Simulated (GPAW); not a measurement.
# 1T-MnSSe monolayer: work function by functional and basis, part 2 of 2

Wanted: work functions and dipole of 1T-MnSSe monolayer, with the cost of each level.

GPAW 26.7.0; GPAW, PAW setups; layer in a repeated cell with vacuum, relaxation of atoms and in-plane cell (the session's first sound run).

So far, upper work function (eV): step 3 (the slab's potential, PBE, GPAW) 5.57; step 4 (LDA) 5.90; step 5 (GPAW, PAW setups) 6.03; step 6 (revPBE) 5.46.

## (7) Self-consistent run: xc = "RPBE"

Level of this step: GPAW, PAW setups; slab in vacuum (GPAW).

The same geometry under RPBE, to see how far the functional moves the levels against the vacuum.

Contents of run.py:

```python
import json
import numpy as np
from ase import Atoms
from gpaw import GPAW, PW

slab = Atoms(
    ['Se', 'Mn', 'S'],
    positions=[
        [1.70096, 0.98205, 9.00000],
        [0.00000, -0.00000, 10.50464],
        [0.00000, 1.96411, 11.77035]],
    cell=[[3.40194, 0.0, 0.0], [-1.70096, 2.94616, 0.0], [0.0, 0.0, 20.7703]],
    pbc=[True, True, False],
    magmoms=[0.0, 4.0, 0.0])

slab.calc = GPAW(mode=PW(400), xc='RPBE', kpts={'size': (9, 9, 1), 'gamma': True},
                 occupations={'name': 'fermi-dirac', 'width': 0.05}, nbands='160%',
                 convergence={'density': 1e-05}, maxiter=200,
                 poissonsolver={'dipolelayer': 'xy'},
                 symmetry={'tolerance': 1e-3}, txt='slab.txt')
result = {}
energy = slab.get_potential_energy()
fermi = slab.calc.get_fermi_level()
v = slab.calc.get_electrostatic_potential().mean((0, 1)) - fermi
n = slab.calc.get_pseudo_density().mean((0, 1))
L = slab.cell[2, 2]
z = np.arange(len(v)) * L / len(v)
low, high = slab.positions[:, 2].min(), slab.positions[:, 2].max()
below, above = np.interp([low - 6.8, high + 6.8], z, v)
slopes = [np.interp(x, z, np.gradient(v, z)) for x in (low - 6.8, high + 6.8)]
eps = np.array([[slab.calc.get_eigenvalues(k, s) for k in range(len(slab.calc.get_ibz_k_points()))]
                for s in range(slab.calc.get_number_of_spins())]) - fermi
top, bottom = eps[eps < 0].max(), eps[eps > 0].min()
dipole = slab.get_dipole_moment()[2]
print(f'energy {energy:.4f} eV, Fermi level {fermi:.4f} eV, dipole {dipole:.5f} e A')
print(f'potential 6.8 A off the faces, from the Fermi level: lower {below:.4f} eV, upper {above:.4f} eV')
print(f'slope of the potential there: lower {slopes[0]:.5f}, upper {slopes[1]:.5f} eV/A')
print(f'nearest levels on the mesh: {top:.4f} and {bottom:.4f} eV')
print('magnetic moment', round(slab.get_magnetic_moment(), 3))
result.update(energy=energy, fermi=fermi, dipole=dipole, below=below, above=above, slopes=slopes, edges=[top, bottom],
              z=z.tolist(), v=v.tolist(), n=n.tolist(), positions=slab.positions.tolist(),
              forces=slab.get_forces(apply_constraint=False).tolist(), moments=slab.get_magnetic_moments().tolist())
json.dump(result, open('result.json', 'w'))
```

Launch:

```sh
OMP_NUM_THREADS=1 OPENBLAS_NUM_THREADS=1 python run.py
```

Log:

```text
energy -17.7855 eV, Fermi level -2.0117 eV, dipole -0.02885 e A
potential 6.8 A off the faces, from the Fermi level: lower 4.9357 eV, upper 5.4595 eV
slope of the potential there: lower -0.00001, upper 0.00002 eV/A
nearest levels on the mesh: -0.0461 and 0.0002 eV
magnetic moment 2.881
```

Run time: 33 s. Hardware: 1 thread of Intel Xeon Platinum 8488C (Sapphire Rapids), shared host; peak memory 0.24 GiB.

This step gave:

```yaml
dipole_along_the_normal: -0.02885 e·Å
levels_nearest_the_fermi_level_on_the_mesh: -0.04606, 2.46e-4 eV from the Fermi level
upper_work_function: 5.459 eV
lower_work_function: 4.936 eV
site_moments: -0.05011, 2.846, -0.02671 μB
sum_of_the_site_moments: 2.769 μB
```

The electrostatic potential energy of an electron (without an applied field's), less the Fermi level, planar mean by z:

| z (Å) | electrostatic potential energy of an electron (without an applied field's), less the Fermi level, planar mean (eV) |
| --- | --- |
| 0.0 | 5.20 |
| 0.5 | 4.94 |
| 1.0 | 4.94 |
| 1.5 | 4.94 |
| 2.0 | 4.94 |
| 2.5 | 4.94 |
| 3.0 | 4.94 |
| 3.5 | 4.94 |
| 4.0 | 4.94 |
| 4.5 | 4.94 |
| 5.0 | 4.94 |
| 5.5 | 4.93 |
| 6.0 | 4.93 |
| 6.5 | 4.90 |
| 7.0 | 4.79 |
| 7.5 | 4.33 |
| 8.0 | 2.32 |
| 8.5 | -5.88 |
| 9.0 | -19.2 |
| 9.5 | -8.01 |
| 10.0 | -6.11 |
| 10.5 | -11.4 |
| 11.0 | -7.24 |
| 11.5 | -12.2 |
| 12.0 | -11.6 |
| 12.5 | 0.882 |
| 13.0 | 4.49 |
| 13.5 | 5.25 |
| 14.0 | 5.41 |
| 14.5 | 5.45 |
| 15.0 | 5.46 |
| 15.5 | 5.46 |
| 16.0 | 5.46 |
| 16.5 | 5.46 |
| 17.0 | 5.46 |
| 17.5 | 5.46 |
| 18.0 | 5.46 |
| 18.5 | 5.46 |
| 19.0 | 5.46 |
| 19.5 | 5.46 |
| 20.0 | 5.46 |
| 20.5 | 5.39 |

The upper face's work function is 5.459 eV, against 5.574 eV in the first plane-wave PBE run at this geometry.

## (8) OptPBE vdW: xc = "optPBE-vdW"

The same geometry under optPBE-vdW, to see how far the functional moves the levels against the vacuum (the van der Waals functionals take revPBE setups).

Edit run.py of step 7 so:

```diff
@@ -15,3 +15,3 @@
 
-slab.calc = GPAW(mode=PW(400), xc='RPBE', kpts={'size': (9, 9, 1), 'gamma': True},
+slab.calc = GPAW(mode=PW(400), xc='optPBE-vdW', kpts={'size': (9, 9, 1), 'gamma': True},
                  occupations={'name': 'fermi-dirac', 'width': 0.05}, nbands='160%',
```

Log:

```text
energy -44.8931 eV, Fermi level -2.3503 eV, dipole -0.02786 e A
potential 6.8 A off the faces, from the Fermi level: lower 5.3286 eV, upper 5.8346 eV
slope of the potential there: lower -0.00001, upper 0.00002 eV/A
nearest levels on the mesh: -0.0092 and 0.0220 eV
magnetic moment 2.837
```

Run time: 41 s. Hardware: 1 thread; peak memory 0.37 GiB.

Numbers from this step:

| Quantity | Value |
| --- | --- |
| dipole along the normal | -0.02786 e·Å |
| levels nearest the Fermi level on the mesh | -0.009151, 0.02202 eV from the Fermi level |
| upper work function | 5.835 eV |
| lower work function | 5.329 eV |
| site moments | -0.04019, 2.773, -0.01808 μB |
| sum of the site moments | 2.715 μB |

The upper face's work function is 5.835 eV, against 5.574 eV in the first plane-wave PBE run at this geometry.

## (9) Real-space grid: mode = "fd"

A real-space grid is a second complete basis, so it checks the plane-wave result.

Edit run.py of step 8 so:

```diff
@@ -3,3 +3,3 @@
 from ase import Atoms
-from gpaw import GPAW, PW
+from gpaw import GPAW
 
@@ -15,3 +15,3 @@
 
-slab.calc = GPAW(mode=PW(400), xc='optPBE-vdW', kpts={'size': (9, 9, 1), 'gamma': True},
+slab.calc = GPAW(mode='fd', h=0.18, xc='PBE', kpts={'size': (9, 9, 1), 'gamma': True},
                  occupations={'name': 'fermi-dirac', 'width': 0.05}, nbands='160%',
```

Log:

```text
energy -18.7840 eV, Fermi level -5.3208 eV, dipole -0.02784 e A
potential 6.8 A off the faces, from the Fermi level: lower 5.0687 eV, upper 5.5728 eV
slope of the potential there: lower 0.00000, upper 0.00000 eV/A
nearest levels on the mesh: -0.0695 and 0.0131 eV
magnetic moment 2.849
```

The job ended after 2.2 min (1 thread; peak memory 0.56 GiB).

This step gave:

```yaml
dipole_along_the_normal: -0.02784 e·Å
levels_nearest_the_fermi_level_on_the_mesh: -0.06954, 0.01314 eV from the Fermi level
upper_work_function: 5.573 eV
lower_work_function: 5.069 eV
site_moments: -0.04443, 2.798, -0.02321 μB
sum_of_the_site_moments: 2.730 μB
```

The electrostatic potential energy of an electron (without an applied field's), less the Fermi level, planar mean by z:

z (Å), electrostatic potential energy of an electron (without an applied field's), less the Fermi level, planar mean (eV) and a bar from the least value:
```
      0.0        5.3 ##############################
      0.5        5.1 #############################
      1.0        5.1 #############################
      1.5        5.1 #############################
      2.0        5.1 #############################
      2.5        5.1 #############################
      3.0        5.1 #############################
      3.5        5.1 #############################
      4.0        5.1 #############################
      4.5        5.1 #############################
      5.0        5.1 #############################
      5.5        5.1 #############################
      6.0        5.1 #############################
      6.5        5.0 #############################
      7.0        4.9 #############################
      7.5        4.5 #############################
      8.0        2.4 ##########################
      8.5       -5.7 ################
      9.0      -19.1 
      9.5       -7.8 ##############
     10.0       -5.9 ################
     10.5      -11.2 ##########
     11.0       -7.0 ###############
     11.5      -12.1 #########
     12.0      -11.5 #########
     12.5        1.0 ########################
     13.0        4.6 #############################
     13.5        5.4 ##############################
     14.0        5.5 ##############################
     14.5        5.6 ##############################
     15.0        5.6 ##############################
     15.5        5.6 ##############################
     16.0        5.6 ##############################
     16.5        5.6 ##############################
     17.0        5.6 ##############################
     17.5        5.6 ##############################
     18.0        5.6 ##############################
     18.5        5.6 ##############################
     19.0        5.6 ##############################
     19.5        5.6 ##############################
     20.0        5.6 ##############################
     20.5        5.6 ##############################
```

The upper face's work function is 5.573 eV, against 5.574 eV in the first plane-wave PBE run at this geometry.

## (10) Atomic orbitals: mode = "lcao"

Atom-centred orbitals end a few angstrom from the surface, which tests how much the density's tail matters.

Edit run.py of step 9 so:

```diff
@@ -15,4 +15,4 @@
 
-slab.calc = GPAW(mode='fd', h=0.18, xc='PBE', kpts={'size': (9, 9, 1), 'gamma': True},
-                 occupations={'name': 'fermi-dirac', 'width': 0.05}, nbands='160%',
+slab.calc = GPAW(mode='lcao', basis='dzp', h=0.18, xc='PBE', kpts={'size': (9, 9, 1), 'gamma': True},
+                 occupations={'name': 'fermi-dirac', 'width': 0.05}, nbands='120%',
                  convergence={'density': 1e-05}, maxiter=200,
```

Log:

```text
energy -17.7332 eV, Fermi level -5.2008 eV, dipole -0.03287 e A
potential 6.8 A off the faces, from the Fermi level: lower 4.9033 eV, upper 5.4983 eV
slope of the potential there: lower 0.00000, upper 0.00000 eV/A
nearest levels on the mesh: -0.0132 and 0.0718 eV
magnetic moment 2.896
```

The job ended after 98 s (1 thread; peak memory 0.29 GiB).

Numbers from this step:

- dipole along the normal: -0.03287 e·Å
- levels nearest the Fermi level on the mesh: -0.01325, 0.07185 eV from the Fermi level
- upper work function: 5.498 eV
- lower work function: 4.903 eV
- site moments: -0.04551, 2.850, -0.02264 μB
- sum of the site moments: 2.781 μB

The upper face's work function is 5.498 eV, against 5.574 eV in the first plane-wave PBE run at this geometry.

## (11) The ladder

Times are for 1 thread of Intel Xeon Platinum 8488C (Sapphire Rapids), shared host. Results by setting:

```csv
no.,run,upper work function (eV),lower work function (eV),time,memory (GiB)
1,pw,5.574,5.069,32 s,0.24
2,LDA,5.901,5.464,28 s,0.23
3,vdW DF2,6.026,5.501,41 s,0.38
4,revPBE,5.462,4.944,31 s,0.24
5,RPBE,5.459,4.936,33 s,0.24
6,optPBE vdW,5.835,5.329,41 s,0.37
7,fd,5.573,5.069,2.2 min,0.56
8,lcao,5.498,4.903,98 s,0.29
```

## (12) Side by side

Results and costs are gathered.

This step: comparison of work functions, dipole and cost (GPAW 26.7.0).

Ladder, by row:

| step | code | work function, upper (eV) | work function, lower (eV) | dipole (e Å) | wall time (s) | peak memory (GiB) | threads |
| --- | --- | --- | --- | --- | --- | --- | --- |
| pw | GPAW | 5.574 | 5.069 | -0.02781 | 31.51 | 0.24 | 1 |
| LDA | GPAW | 5.901 | 5.464 | -0.02401 | 27.65 | 0.23 | 1 |
| vdW-DF2 | GPAW | 6.026 | 5.501 | -0.02892 | 40.76 | 0.38 | 1 |
| revPBE | GPAW | 5.462 | 4.944 | -0.02851 | 31.13 | 0.24 | 1 |
| RPBE | GPAW | 5.459 | 4.936 | -0.02885 | 33.1 | 0.24 | 1 |
| optPBE-vdW | GPAW | 5.835 | 5.329 | -0.02786 | 40.99 | 0.37 | 1 |
| fd | GPAW | 5.573 | 5.069 | -0.02784 | 132.2 | 0.56 | 1 |
| lcao | GPAW | 5.498 | 4.903 | -0.03287 | 98.13 | 0.29 | 1 |

## (13) A changed run

One more run, with changed settings.

This step: GPAW, PAW setups; slab in vacuum (GPAW 26.7.0).

Edit run.py of step 10 so:

```diff
@@ -3,3 +3,3 @@
 from ase import Atoms
-from gpaw import GPAW
+from gpaw import GPAW, PW
 
@@ -15,5 +15,5 @@
 
-slab.calc = GPAW(mode='lcao', basis='dzp', h=0.18, xc='PBE', kpts={'size': (9, 9, 1), 'gamma': True},
-                 occupations={'name': 'fermi-dirac', 'width': 0.05}, nbands='120%',
-                 convergence={'density': 1e-05}, maxiter=200,
+slab.calc = GPAW(mode=PW(400), xc='PBE', kpts={'size': (9, 9, 1), 'gamma': True},
+                 occupations={'name': 'fermi-dirac', 'width': 0.05}, nbands='160%',
+                 convergence={'density': 1e-05}, maxiter=6,
                  poissonsolver={'dipolelayer': 'xy'},
```

Log:

```text
gpaw.KohnShamConvergenceError
```

Elapsed: 14 s, on 1 thread; peak memory 0.24 GiB.

No converged result was reached; the numbers in the log don't describe the system.

The fault put into the input: too few SCF iterations (maxiter = 6).

## (14) What came out

```
work function, upper and lower face : 5.574 and 5.069 eV
dipole along the normal             : -0.0278 e Å
```

What this shows: With plane waves and PBE the work function is 5.57 eV on the upper face and 5.07 eV on the lower. The two faces differ by 0.51 eV, the step that the slab's dipole makes (e p/(ε0 A) gives 0.50 eV), so the dipole layer is needed. Over the sound runs of the table the upper face's work function spans 5.459 (RPBE) to 6.026 eV (vdW-DF2). The relaxation of atoms and cell ran in a fully periodic cell without the dipole layer, so the atoms of this polar layer felt a small spurious field. One magnetic start was tried; another order may lie lower. The layer's cell and atoms come from the relaxation; spin-orbit coupling and temperature are left out.

[Logs are printed without paths, hosts, clocks, repeated set-up lines and the standing remarks that a program may print on its own settings, such as how far it seeks lower states.]

[Hosts, paths, dates, database ids (printed as entryN), source tags and the programs' standing remarks are cut or masked in the printed files.]
